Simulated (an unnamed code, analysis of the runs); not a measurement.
# Scatterers in a linear Na chain, part 4 of 5

Which defect blocks the current most, and in which spin?

unnamed code; DFT PBE, plane waves, PAW; relaxation of a chain's period (the session's first sound run).

So far, conductance of the junction (G₀): step 5 (transmission, 14 atoms, spin collinear, defect CN placed at …) 2.4e-4. Also absolute moment (μB): step 4 (relaxing the junction, 14 atoms, spin collinear, defect CN …) 2.51; step 5 2.51.

## Step 7: Relaxation of the scattering region, 13 atoms, spin none, defect S placed at the side, top site

This step: DFT PBE, plane waves, PAW; relaxation of a junction in a chain, ends held (unnamed code).

System of this step: linear Na chain, S placed at the side, top site. The cell holds 13 atoms: 12 Na and 1 S. Cell: a = 7.500 Å, b = 7.500 Å, c = 40.435 Å, α = 90.0°, β = 90.0°, γ = 90.0°. Regions: held atoms, 7 atoms (7 Na); free atoms, 6 atoms (5 Na and 1 S). Vacuum lies along a and b. The structure's axis is c.

6 atoms at the defect are free to relax, while 7 stay where the perfect chain has them, so that the ends still repeat as a lead.

File input.yaml:

```yaml
crystal:
  lattice:
    - [7.5, 0.0, 0.0]
    - [0.0, 7.5, 0.0]
    - [0.0, 0.0, 40.4353613881]
  atoms:
    - { symbol: Na, position: [0.5, 0.5, 0.0] }
    - { symbol: Na, position: [0.5, 0.5, 0.083333333] }
    - { symbol: Na, position: [0.5, 0.5, 0.166666667] }
    - { symbol: Na, position: [0.5, 0.5, 0.25] }
    - { symbol: Na, position: [0.5, 0.5, 0.333333333] }
    - { symbol: Na, position: [0.5, 0.5, 0.416666667] }
    - { symbol: Na, position: [0.5, 0.5, 0.5] }
    - { symbol: Na, position: [0.5, 0.5, 0.583333333] }
    - { symbol: Na, position: [0.5, 0.5, 0.666666667] }
    - { symbol: Na, position: [0.5, 0.5, 0.75] }
    - { symbol: Na, position: [0.5, 0.5, 0.833333333] }
    - { symbol: Na, position: [0.5, 0.5, 0.916666667] }
    - { symbol: S, position: [0.5, 0.850493333, 0.5] }
kpoints:
  mp_grid: { grid: [1, 1, 2] }
scf:
  occupations: { method: fermi_dirac, width: 0.05 }
hamiltonian:
  xc: pbe
relax:
  constraints: [{ sites: [0, 1, 2, 3, 9, 10, 11] }]
  f_tol: 0.03
  max_steps: 40
```

On the command line:

```sh
dft run input.yaml --threads 4 --pin off --max-ram 8192MiB --backend cpu --events-out ev --progress --plain --runs-dir out
```

Numbers of over 12 decimals in the logs are rounded to 6 here.

Output:

```text
[...]
Crystal: 13 atoms, lattice volume = 2274.489 Å³
Basis set: ecut = 420 eV, 44495 PW (Γ), exchange–correlation on 108×108×576 points (8 copies of the dense FFT grid, shifted against one another)
Bands: 70, of which v1, the nominal top of the filled ones, is band 57 counted from 1 (56 counted from 0)
Symmetry: 4 space group operations
[...]
k-points: 2
[...]
SCF iter   1: F=—  HF=-18732.879335 eV  |F-HF|=—  |Δ(HF+E_count)|=         —  Δρ=2.78e-3  dr2=4.94e0  ethr=1.77e-3  ⟨swp⟩=14.0  Hψ=768  notcnv=0  defer=1
[...]
SCF iter   8: F=-18732.717965 eV  HF=-18732.717966 eV  |F-HF|=8.20e-7  |Δ(HF+E_count)|=   3.14e-6  Δρ=4.89e-6  dr2=1.73e-6  ethr=1.97e-8  ⟨swp⟩=5.0  Hψ=412  notcnv=0
SCF 1 converged in 8 iterations: F = -18732.717965 eV  dr2 = 1.73e-6
[...]
relax step   1: F+E_penalty+E_count = -18732.71796543 eV  Δ(F+E_penalty+E_count) = +0.000e0 eV  max|allowed force component| = 8.428e-1 eV/Å  Δτ_max = 0.0000 Å  (8 SCF iters, dr2 threshold 2.25e-5 eV, accepted)
[...]
SCF iter   1: F=—  HF=-18732.939299 eV  |F-HF|=—  |Δ(HF+E_count)|=         —  Δρ=1.36e-3  dr2=1.55e-1  ethr=1.08e-4  ⟨swp⟩=1.0  Hψ=422  notcnv=0  defer=4
eigensolver tolerance schedule calibrated: the retry pair's looser diagonalisation under-reported the residual by θ = 0.20 (0.14/decade); ethr = c·dr2/N_el runs at the constant in force after the calibration composes with the one it found (an armed cap, an earlier calibration), c = 5.1e-2
[...]
SCF iter   2: F=—  HF=-18732.913297 eV  |F-HF|=—  |Δ(HF+E_count)|=   2.60e-2  Δρ=7.02e-4  dr2=1.81e-2  ethr=6.88e-5  ⟨swp⟩=3.5  Hψ=187  notcnv=0  defer=4
[...]
SCF iter   5: F=-18732.915651 eV  HF=-18732.915675 eV  |F-HF|=2.44e-5  |Δ(HF+E_count)|=   2.04e-5  Δρ=3.13e-5  dr2=4.10e-5  ethr=1.97e-8  ⟨swp⟩=4.0  Hψ=458  notcnv=0
SCF 2 converged in 5 iterations: F = -18732.915651 eV  dr2 = 4.10e-5
relax step   2: F+E_penalty+E_count = -18732.91565102 eV  Δ(F+E_penalty+E_count) = -1.977e-1 eV  max|allowed force component| = 6.714e-1 eV/Å  Δτ_max = 0.1915 Å  (5 SCF iters, dr2 threshold 4.44e-5 eV, accepted)
SCF iter   1: F=—  HF=-18733.167698 eV  |F-HF|=—  |Δ(HF+E_count)|=         —  Δρ=1.37e-3  dr2=1.11e-1  ethr=1.75e-3  ⟨swp⟩=4.0  Hψ=271  notcnv=0  defer=4
[...]
SCF iter   6: F=-18733.147079 eV  HF=-18733.147088 eV  |F-HF|=8.90e-6  |Δ(HF+E_count)|=   8.46e-6  Δρ=7.94e-6  dr2=1.19e-5  ethr=2.47e-8  ⟨swp⟩=4.0  Hψ=434  notcnv=0
SCF 3 converged in 6 iterations: F = -18733.147079 eV  dr2 = 1.19e-5
relax step   3: F+E_penalty+E_count = -18733.14707883 eV  Δ(F+E_penalty+E_count) = -2.314e-1 eV  max|allowed force component| = 5.511e-1 eV/Å  Δτ_max = 0.1972 Å  (6 SCF iters, dr2 threshold 2.82e-5 eV, accepted)
[... from here on, the SCF cycles and remarks between the steps are left out ...]
relax step   4: F+E_penalty+E_count = -18733.41384274 eV  Δ(F+E_penalty+E_count) = -2.668e-1 eV  max|allowed force component| = 4.979e-1 eV/Å  Δτ_max = 0.1929 Å  (5 SCF iters, dr2 threshold 1.00e-4 eV, accepted)
relax step   5: F+E_penalty+E_count = -18733.70635881 eV  Δ(F+E_penalty+E_count) = -2.925e-1 eV  max|allowed force component| = 4.631e-1 eV/Å  Δτ_max = 0.1911 Å  (5 SCF iters, dr2 threshold 1.00e-4 eV, accepted)
relax step   6: F+E_penalty+E_count = -18734.00952339 eV  Δ(F+E_penalty+E_count) = -3.032e-1 eV  max|allowed force component| = 5.602e-1 eV/Å  Δτ_max = 0.1936 Å  (5 SCF iters, dr2 threshold 1.00e-4 eV, accepted)
relax step   7: F+E_penalty+E_count = -18734.36985124 eV  Δ(F+E_penalty+E_count) = -3.603e-1 eV  max|allowed force component| = 6.223e-1 eV/Å  Δτ_max = 0.1948 Å  (6 SCF iters, dr2 threshold 1.00e-4 eV, accepted)
relax step   8: F+E_penalty+E_count = -18734.69498748 eV  Δ(F+E_penalty+E_count) = -3.251e-1 eV  max|allowed force component| = 5.812e-1 eV/Å  Δτ_max = 0.1949 Å  (5 SCF iters, dr2 threshold 1.00e-4 eV, accepted)
relax step   9: F+E_penalty+E_count = -18734.96361616 eV  Δ(F+E_penalty+E_count) = -2.686e-1 eV  max|allowed force component| = 4.053e-1 eV/Å  Δτ_max = 0.1964 Å  (6 SCF iters, dr2 threshold 1.00e-4 eV, accepted)
relax step  10: F+E_penalty+E_count = -18735.12245241 eV  Δ(F+E_penalty+E_count) = -1.588e-1 eV  max|allowed force component| = 2.022e-1 eV/Å  Δτ_max = 0.2000 Å  (6 SCF iters, dr2 threshold 7.99e-5 eV, accepted)
relax step  11: F+E_penalty+E_count = -18735.18945123 eV  Δ(F+E_penalty+E_count) = -6.700e-2 eV  max|allowed force component| = 1.268e-1 eV/Å  Δτ_max = 0.1883 Å  (6 SCF iters, dr2 threshold 1.02e-5 eV, accepted)
relax step  12: F+E_penalty+E_count = -18735.20217839 eV  Δ(F+E_penalty+E_count) = -1.273e-2 eV  max|allowed force component| = 2.969e-2 eV/Å  Δτ_max = 0.1781 Å  (6 SCF iters, dr2 threshold 4.00e-6 eV, accepted)
relax step  13: F+E_penalty+E_count = -18735.20217979 eV  Δ(F+E_penalty+E_count) = -1.392e-6 eV  max|allowed force component| = 3.016e-2 eV/Å  Δτ_max = 0.0000 Å  (4 SCF iters, accepted)
relax step  14: F+E_penalty+E_count = -18735.20472491 eV  Δ(F+E_penalty+E_count) = -2.545e-3 eV  max|allowed force component| = 9.874e-3 eV/Å  Δτ_max = 0.0803 Å  (7 SCF iters, accepted)
relax step  15: F+E_penalty+E_count = -18735.20825314 eV  Δ(F+E_penalty+E_count) = -3.528e-3 eV  max|allowed force component| = 5.076e-2 eV/Å  Δτ_max = 0.1968 Å  (8 SCF iters, accepted)
relax step  16: F+E_penalty+E_count = -18735.21109079 eV  Δ(F+E_penalty+E_count) = -2.838e-3 eV  max|allowed force component| = 3.026e-2 eV/Å  Δτ_max = 0.1932 Å  (8 SCF iters, accepted)
relax step  17: F+E_penalty+E_count = -18735.21290596 eV  Δ(F+E_penalty+E_count) = -1.815e-3 eV  max|allowed force component| = 8.454e-3 eV/Å  Δτ_max = 0.1941 Å  (8 SCF iters, accepted)
relax step  18: F+E_penalty+E_count = -18735.21376707 eV  Δ(F+E_penalty+E_count) = -8.611e-4 eV  max|allowed force component| = 9.025e-3 eV/Å  Δτ_max = 0.1533 Å  (8 SCF iters, accepted)
SCF iter   1: F=—  HF=-18735.236848 eV  |F-HF|=—  |Δ(HF+E_count)|=         —  Δρ=1.14e-3  dr2=9.74e-2  ethr=8.46e-4  ⟨swp⟩=4.0  Hψ=316  notcnv=0  defer=3
[...]
SCF iter   8: F=-18735.214729 eV  HF=-18735.214729 eV  |F-HF|=1.43e-8  |Δ(HF+E_count)|=   2.03e-8  Δρ=1.00e-6  dr2=6.03e-8  ethr=8.77e-11  ⟨swp⟩=3.0  Hψ=588  notcnv=0
SCF 19 converged in 8 iterations: F = -18735.214729 eV  dr2 = 6.03e-8
relax step  19: F+E_penalty+E_count = -18735.21472892 eV  Δ(F+E_penalty+E_count) = -9.619e-4 eV  max|allowed force component| = 8.861e-3 eV/Å  Δτ_max = 0.1595 Å  (8 SCF iters, accepted)
SCF converged after 8 iterations
Free energy (F): -18735.214729 eV
[...]
Internal energy: -18735.151565 eV  (E = F + TS)
E sigma→0 (E₀):  -18735.183147 eV
Entropy (-TS):   -0.063164 eV (-4.859 meV/atom)
Fermi energy:    -2.116665 eV
[...]
--- Forces (eV/Å), atoms counted from 1 ---
  atom   1  Na     0.00000000     0.00001349     0.00000000
  atom   2  Na     0.00000000    -0.00032460    -0.00275609
  atom   3  Na     0.00000000     0.00246611     0.00730713
  atom   4  Na    -0.00000000     0.00477319     0.13016163
  atom   5  Na     0.00000000    -0.00439208     0.00749170
  atom   6  Na     0.00000000    -0.00085309    -0.00886087
  atom   7  Na     0.00000000     0.00052189     0.00000000
  atom   8  Na     0.00000000    -0.00085309     0.00886087
  atom   9  Na     0.00000000    -0.00439208    -0.00749170
  atom  10  Na     0.00000000     0.00477319    -0.13016163
  atom  11  Na     0.00000000     0.00246611    -0.00730713
  atom  12  Na     0.00000000    -0.00032460     0.00275609
  atom  13  S      0.00000000    -0.00380522     0.00000000
  max |Σ_I F_I| component: 6.92e-5 eV/Å
--- Relaxed structure (19 steps of the walk, 19 accepted, 0 SCFs on fresh bases) ---
  F+E_penalty+E_count = -18735.21472892 eV   max|allowed force component| = 8.861e-3 eV/Å
  atoms:
    - { symbol: Na, position: [0.5, 0.5, 0.0] }
    - { symbol: Na, position: [0.5, 0.5, 0.083333333] }
    - { symbol: Na, position: [0.5, 0.5, 0.166666667] }
    - { symbol: Na, position: [0.5, 0.5, 0.25] }
    - { symbol: Na, position: [0.5, 0.603224, 0.339959] }
    - { symbol: Na, position: [0.5, 0.563290, 0.437848] }
    - { symbol: Na, position: [0.5, 0.166981, 0.5] }
    - { symbol: Na, position: [0.5, 0.563290, 0.562152] }
    - { symbol: Na, position: [0.5, 0.603224, 0.660041] }
    - { symbol: Na, position: [0.5, 0.5, 0.750000] }
    - { symbol: Na, position: [0.5, 0.5, 0.833333] }
    - { symbol: Na, position: [0.5, 0.5, 0.916666667] }
    - { symbol: S, position: [0.5, 0.502982, 0.5] }
```

Wall time 77 s (4 threads of Intel Xeon Platinum 8259CL at 2.50GHz (Skylake/Cascade Lake), shared host); peak memory 2.1 GiB; 4.8 min of CPU time.

The steps of the relaxation:

```tsv
step	energy less that of the first step (eV)	largest force component (eV/Å)
1	0.0000	0.8428
2	-0.1977	0.6714
3	-0.4291	0.5511
4	-0.6959	0.4979
5	-0.9884	0.4631
6	-1.2916	0.5602
7	-1.6519	0.6223
8	-1.9770	0.5812
9	-2.2457	0.4053
10	-2.4045	0.2022
11	-2.4715	0.1268
12	-2.4842	0.0297
13	-2.4842	0.0302
14	-2.4868	0.0099
15	-2.4903	0.0508
16	-2.4931	0.0303
17	-2.4949	0.0085
18	-2.4958	0.0090
19	-2.4968	0.0089
```

The run keeps the 4 symmetry operations that it works with, so distortions that break them were not tested.

The atoms that moved most (Å):

```tsv
atom	dx	dy	dz	length
S13	0.000	-2.606	0.000	2.606
Na7	0.000	-2.498	0.000	2.498
Na8	0.000	0.475	-0.856	0.979
Na6	0.000	0.475	0.856	0.979
Na9	0.000	0.774	-0.268	0.819
Na5	0.000	0.774	0.268	0.819
```

Final coordinates:

```cif
data_structure
_symmetry_space_group_name_H-M 'P 1'
_symmetry_Int_Tables_number 1
_cell_length_a 7.5000
_cell_length_b 7.5000
_cell_length_c 40.4354
_cell_angle_alpha 90.000
_cell_angle_beta 90.000
_cell_angle_gamma 90.000
_cell_volume 2274.49
loop_
_atom_site_label
_atom_site_type_symbol
_atom_site_fract_x
_atom_site_fract_y
_atom_site_fract_z
_atom_site_occupancy
Na1 Na 0.50000 0.50000 0.00000 1
Na2 Na 0.50000 0.50000 0.08333 1
Na3 Na 0.50000 0.50000 0.16667 1
Na4 Na 0.50000 0.50000 0.25000 1
Na5 Na 0.50000 0.60322 0.33996 1
Na6 Na 0.50000 0.56329 0.43785 1
Na7 Na 0.50000 0.16698 0.50000 1
Na8 Na 0.50000 0.56329 0.56215 1
Na9 Na 0.50000 0.60322 0.66004 1
Na10 Na 0.50000 0.50000 0.75000 1
Na11 Na 0.50000 0.50000 0.83333 1
Na12 Na 0.50000 0.50000 0.91667 1
S13 S 0.50000 0.50298 0.50000 1
```

Numbers from this step:

```
energy at zero smearing : -18735.1831 eV
```

The largest force component on a free atom ends at 0.009 eV/Å, under the limit of 0.03. S ends nearest to Na at 2.52 Å, Na at 2.55 Å and Na at 2.55 Å. 5 atoms of the wire itself, hydrogen apart, moved by over 0.45 Å, up to 2.50 Å.

## Step 8: The open system, 13 atoms, spin none, defect S placed at the side, top site

This step: DFT PBE, plane waves, PAW; transmission of a junction in a chain (unnamed code).

The transmission is computed for this geometry, without spin, unlike the transmission run before.

File input.yaml:

```yaml
crystal:
  lattice:
    - [7.5, 0.0, 0.0]
    - [0.0, 7.5, 0.0]
    - [0.0, 0.0, 40.4353613881]
  atoms:
    - { symbol: Na, position: [0.5, 0.5, 0.0] }
    - { symbol: Na, position: [0.5, 0.5, 0.083333333] }
    - { symbol: Na, position: [0.5, 0.5, 0.166666667] }
    - { symbol: Na, position: [0.5, 0.5, 0.25] }
    - { symbol: Na, position: [0.5, 0.6032243438, 0.3399591546] }
    - { symbol: Na, position: [0.5, 0.5632901131, 0.4378476789] }
    - { symbol: Na, position: [0.5, 0.1669805784, 0.5] }
    - { symbol: Na, position: [0.5, 0.5632901131, 0.5621523211] }
    - { symbol: Na, position: [0.5, 0.6032243438, 0.6600408454] }
    - { symbol: Na, position: [0.5, 0.5, 0.75] }
    - { symbol: Na, position: [0.5, 0.5, 0.833333333] }
    - { symbol: Na, position: [0.5, 0.5, 0.916666667] }
    - { symbol: S, position: [0.5, 0.502982102, 0.5] }
kpoints:
  mp_grid: { grid: [1, 1, 3] }
scf:
  occupations: { method: fermi_dirac, width: 0.05 }
hamiltonian:
  xc: pbe
output:
  transmission:
    e_range: [-2, 2]
    de: 0.035
    kmesh: [1, 1]
    reduced_basis: true
    leads: [[11, 0]]
  dos: { projected: true, e_range: [-4, 3] }
  write_potential: true
  write_density: true
  volumetric_format: npy
```

Output:

```text
[...]
Crystal: 13 atoms, lattice volume = 2274.489 Å³
Basis set: ecut = 420 eV, 44495 PW (Γ)
Bands: 70, of which v1, the nominal top of the filled ones, is band 57 counted from 1 (56 counted from 0)
Symmetry: 4 space group operations
[...]
k-points: 2 of 3
[...]
SCF iter   1: F=—  HF=-18735.269786 eV  |F-HF|=—  |Δ(HF+E_count)|=         —  Δρ=1.59e-3  dr2=5.37e-1  ethr=1.77e-3  ⟨swp⟩=12.5  Hψ=813  notcnv=0  defer=4
[...]
SCF iter   9: F=-18735.216714 eV  HF=-18735.216714 eV  |F-HF|=4.57e-9  |Δ(HF+E_count)|=   1.54e-7  Δρ=8.54e-7  dr2=2.04e-8  ethr=8.77e-11  ⟨swp⟩=23.0  Hψ=544  notcnv=0
SCF 1 converged in 9 iterations: F = -18735.216714 eV  dr2 = 2.04e-8
[...]
transmission: 51 of 306 steps passed
transmission: 102 of 306 steps passed
[...]
transmission: 306 of 306 steps passed
WARN: The input density's exchange-correlation potential varies sharply where the density is thin. Do not read a vacuum level from v_tot or v_xc, or from such a field of the output density. On a cell that repeats whose density bears no net charge and no dipole along the vacuum's axis use v_es (v_loc + v_h of the components); under efield.dipole_correction with no amplitude use v_es + v_field, which holds any external [...]
SCF converged after 9 iterations
Free energy (F): -18735.216714 eV
[...]
Internal energy: -18735.158510 eV  (E = F + TS)
E sigma→0 (E₀):  -18735.187612 eV
Entropy (-TS):   -0.058204 eV (-4.477 meV/atom)
Fermi energy:    -2.114914 eV
[...]
--- Band table (eV) ---
  k-point 0: bands = [... 53 lower, -2.7960, -2.6415, -2.4196, -2.2814, -1.9231, -1.7612, -1.2296, -1.2008, ... 9 higher]
  k-point 1: bands = [... 53 lower, -2.8001, -2.6269, -2.4592, -2.2175, -2.0164, -1.6393, -1.4273, -0.9957, ... 9 higher]
--- Transmission ---
  basis      : 497 plane waves across, 51 finite elements along
  points     : 1, standing for a mesh of 1 x 1
[...]
filled         : 6.3 meV under the level at which it is neutral
    channels       : 1.000000e0 a spin
[...]
junction   : crystal 0 to crystal 0, 1.68 to 38.75 Å
    transmission   : 3.879633e-1 a spin
    error estimate : 1.028453e-4 a spin from the reduction of the transverse basis, at the most 2.007825e-4 at 1.255000 eV
    conductance    : 5.3172e13 S/m² at 300 K (5.3155e13 on every other energy)
[...]
resistance     : 1.1547e-2 Ω µm² beyond half of each lead's own
```

The job ended after 25 s (4 threads; peak memory 1.9 GiB).

This step gave:

| Property | Result |
| --- | --- |
| energy at zero smearing | -18735.1876 eV |
| transmission at the energy nearest the Fermi level, one spin | 0.3880 |
| step of the lead's Hamiltonian | 76 meV |
| conductance of the junction | 0.3860 G₀ |

Transmission, one spin against energy, zero at the Fermi level:

energy (eV), transmission, one spin and a bar:
```
   -2.000      0.000 
   -1.895      0.000 
   -1.790      0.000 
   -1.685      0.000 
   -1.615      0.000 
   -1.510      0.000 
   -1.405      0.000 
   -1.300      0.000 
   -1.195      0.000 
   -1.090      0.000 
   -0.985      0.000 
   -0.915      0.000 
   -0.810      0.000 
   -0.705      0.002 
   -0.600      0.011 
   -0.495      0.041 #
   -0.390      0.105 ###
   -0.285      0.202 ######
   -0.215      0.276 ########
   -0.110      0.360 ###########
   -0.005      0.388 ############
    0.100      0.391 ############
    0.205      0.411 ############
    0.310      0.476 ##############
    0.415      0.598 ##################
    0.485      0.706 #####################
    0.590      0.871 ##########################
    0.695      0.975 #############################
    0.800      1.000 ##############################
    0.905      0.980 #############################
    1.010      0.944 ############################
    1.115      0.899 ###########################
    1.185      0.861 ##########################
    1.290      0.783 #######################
    1.395      0.671 ####################
    1.500      0.528 ################
    1.605      0.376 ###########
    1.710      0.245 #######
    1.815      0.149 ####
    1.885      0.102 ###
```

Open channels of the lead, one spin against energy, zero at the Fermi level:

```tsv
energy (eV)	open channels of the lead, one spin
-2.00	0
-1.90	0
-1.79	0
-1.69	0
-1.58	0
-1.48	0
-1.37	0
-1.23	0
-1.12	0
-1.02	0
-0.92	0
-0.81	1
-0.70	1
-0.60	1
-0.49	1
-0.39	1
-0.28	1
-0.18	1
-0.07	1
-0.01	1
0.07	1
0.17	1
0.28	1
0.38	1
0.48	1
0.59	1
0.69	1
0.80	1
0.91	1
1.01	1
1.11	1
1.22	1
1.36	1
1.47	1
1.57	1
1.68	1
1.78	1
1.89	1
1.99	1
```

Projected DOS an atom over height of the atomic layer and energy from the Fermi level. Layers: Na Na Na Na Na Na NaS Na Na Na Na Na (hydrogen named only where alone); broadened by a Gaussian of 0.15 eV, since few k-points sample the long cell.

Ten even steps from '0' (0.00 states/eV) to '9' (2.32 states/eV), each cell a mean:
```
111001210011
112101210121
112111211121
211212221211
211312121311
131322022313
223152025132
333471017433
556740304765
444210901244
000000500000
000000900000
000000800000
000001810000
000000100000
000000000000
000000000000
000000000000
000000000000
000000000000
000000000000
000000000000
```
Columns: height of the atomic layer (Å) from 0 to 37.1 (not evenly spaced); rows upwards: energy from the Fermi level (eV) from -3.98 to 1.47.

The conductance is 0.386 G₀, with 1 channel a spin open in the lead. The lead's Hamiltonian steps by 76.0 meV, which the program calls too much for a lead.

## Step 9: Landauer integrals, 13 atoms

This step: Landauer integrals over the computed T(E), interpolated linearly between its energies (analysis of the runs above).

Numbers from this step:

```
conductance at 300 K, interpolated from T(E) : 0.3858 G₀
thermopower at 300 K                         : -2.329 μV/K
Lorenz number over L0                        : 0.9812
```

T(E) held rigid; rough near sharp steps of T(E). The conductance at 300 K by shift of the leads' level:

```tsv
shift of the leads' level (eV)	conductance at 300 K (G₀)
-0.700	0.00314
-0.650	0.00665
-0.550	0.0249
-0.500	0.0429
-0.450	0.0681
-0.400	0.101
-0.300	0.188
-0.250	0.238
-0.200	0.287
-0.150	0.329
-0.050	0.377
0.000	0.386
0.050	0.389
0.150	0.400
0.200	0.414
0.250	0.438
0.300	0.474
0.400	0.582
0.450	0.653
0.500	0.731
0.550	0.808
0.650	0.932
0.700	0.969
0.750	0.989
0.800	0.995
0.900	0.979
0.950	0.964
1.000	0.947
1.100	0.905
1.150	0.879
1.200	0.849
1.250	0.813
1.350	0.719
1.400	0.661
1.450	0.596
1.500	0.527
1.600	0.385
1.650	0.320
```

T(E) held rigid; rough near sharp steps of T(E). The thermopower at 300 K by shift of the leads' level:

```tsv
shift of the leads' level (eV)	thermopower at 300 K (μV/K)
-0.700	-123
-0.650	-113
-0.550	-86.7
-0.500	-73.7
-0.450	-62.5
-0.400	-53.1
-0.300	-37.8
-0.250	-30.4
-0.200	-23.0
-0.150	-16.0
-0.050	-5.22
0.000	-2.33
0.050	-1.30
0.150	-3.95
0.200	-6.79
0.250	-9.94
0.300	-12.9
0.400	-16.6
0.450	-16.6
0.500	-15.5
0.550	-13.3
0.650	-7.24
0.700	-4.32
0.750	-1.90
0.800	-0.0877
0.900	1.95
0.950	2.48
1.000	2.89
1.100	3.88
1.150	4.65
1.200	5.70
1.250	7.10
1.350	11.1
1.400	13.6
1.450	16.5
1.500	19.6
1.600	25.8
1.650	28.7
```

The two levels move by half the bias each and T(E) is held rigid. Current from the zero-bias T(E) against bias:

```tsv
bias (V)	current from the zero-bias T(E) (μA)
0.000	0
0.100	2.98
0.200	5.93
0.300	8.80
0.400	11.6
0.500	14.2
0.600	16.8
0.700	19.4
0.800	22.0
0.900	24.7
1.000	27.6
1.100	30.7
1.200	34.0
1.300	37.6
1.400	41.3
1.500	45.1
1.600	49.0
1.700	52.8
1.800	56.6
1.900	60.4
2.000	64.1
```

The thermopower is -2.33 μV/K. The Lorenz ratio is 0.98, where the Wiedemann-Franz law gives 1. Moving the level by up to 0.1 eV either way gives -9.9 to -1.3 μV/K.

(Part 4 of 5 ends here.)

[Logs are printed without paths, hosts, clocks, repeated set-up lines and the standing remarks that a program may print on its own settings, such as how far it seeks lower states.]

[Hosts, paths, dates, database ids (printed as entryN), source tags and the programs' standing remarks are cut or masked in the printed files.]
